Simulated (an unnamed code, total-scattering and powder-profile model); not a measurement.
## The PDF of Cd3Cu

Space group Pm-3m (no. 221), a = 4.2616 Å.

| site | atom | x | y | z |
| --- | --- | --- | --- | --- |
| 3c | Cd | 1/2 | 1/2 | 0 |
| 1a | Cu | 0 | 0 | 0 |

A made-up structure: cell and coordinates come from a PBE relaxation of a made-up starting structure.

Simulated PDF in the usual small-box form: Gaussian pair peaks weighted by bi bj/⟨b⟩² (atomic numbers for X-rays), the baseline −4πρ₀r, resolution damping and a Fourier cut at Qmax. Settings: X-ray weights (bi = Z), Uiso Cd 0.0089, Cu 0.0093 Å², Qmax 20 Å⁻¹, Qdamp 0.04 Å⁻¹, Qbroad 0.01 Å⁻¹, δ₂ 2.5 Å², r up to 8.0 Å.

Predict G(r) up to 8 Å.

| maximum (Å) | G (Å⁻²) | heaviest pairs near it |
| --- | --- | --- |
| 3.01 | 11.4 | Cd–Cd 3.013 Å, 8 per Cd on average; Cd–Cu 3.013 Å, 4 per Cd on average |
| 4.26 | 1.8 | Cd–Cd 4.262 Å, 6 per Cd on average |

Weights bi bj/⟨b⟩² an atom pair: Cd–Cd 1.23, Cd–Cu 0.74, Cu–Cu 0.45.

Maxima of clear prominence from the shortest distance on, r in Å (G in Å⁻²): 3.01 (11.4), 4.26 (1.8), 5.22 (10.4), 6.02 (2.4), 6.74 (6.0), 7.38 (-1.4).

r in Å, G in Å⁻²: 1.00 -0.6, 1.20 -0.9, 1.40 -0.9, 1.60 -1.0, 1.80 -1.3, 2.00 -1.2, 2.20 -1.4, 2.40 -1.7, 2.60 -1.4, 2.80 0.5, 3.00 11.3, 3.20 1.7, 3.40 -2.1, 3.60 -2.4, 3.80 -2.3, 4.00 -2.1, 4.20 1.4, 4.40 -0.2, 4.60 -2.9, 4.80 -2.9, 5.00 0.1, 5.20 10.2, 5.40 1.8, 5.60 -3.2, 5.80 -2.5, 6.00 2.3, 6.20 -1.4, 6.40 -3.6, 6.60 1.9, 6.80 5.0, 7.00 -3.0, 7.20 -3.1, 7.40 -1.4, 7.60 -3.6, 7.80 2.6, 8.00 11.7

Run time: 7.1 s on 4 threads of Arm Neoverse V2, shared host (unnamed code, cell relaxation, PBE, spin-polarised, Cd3Cu, 4 atoms, k-mesh 6×6×6, cutoff 420 eV).

[A formula made up here can match a known compound.]
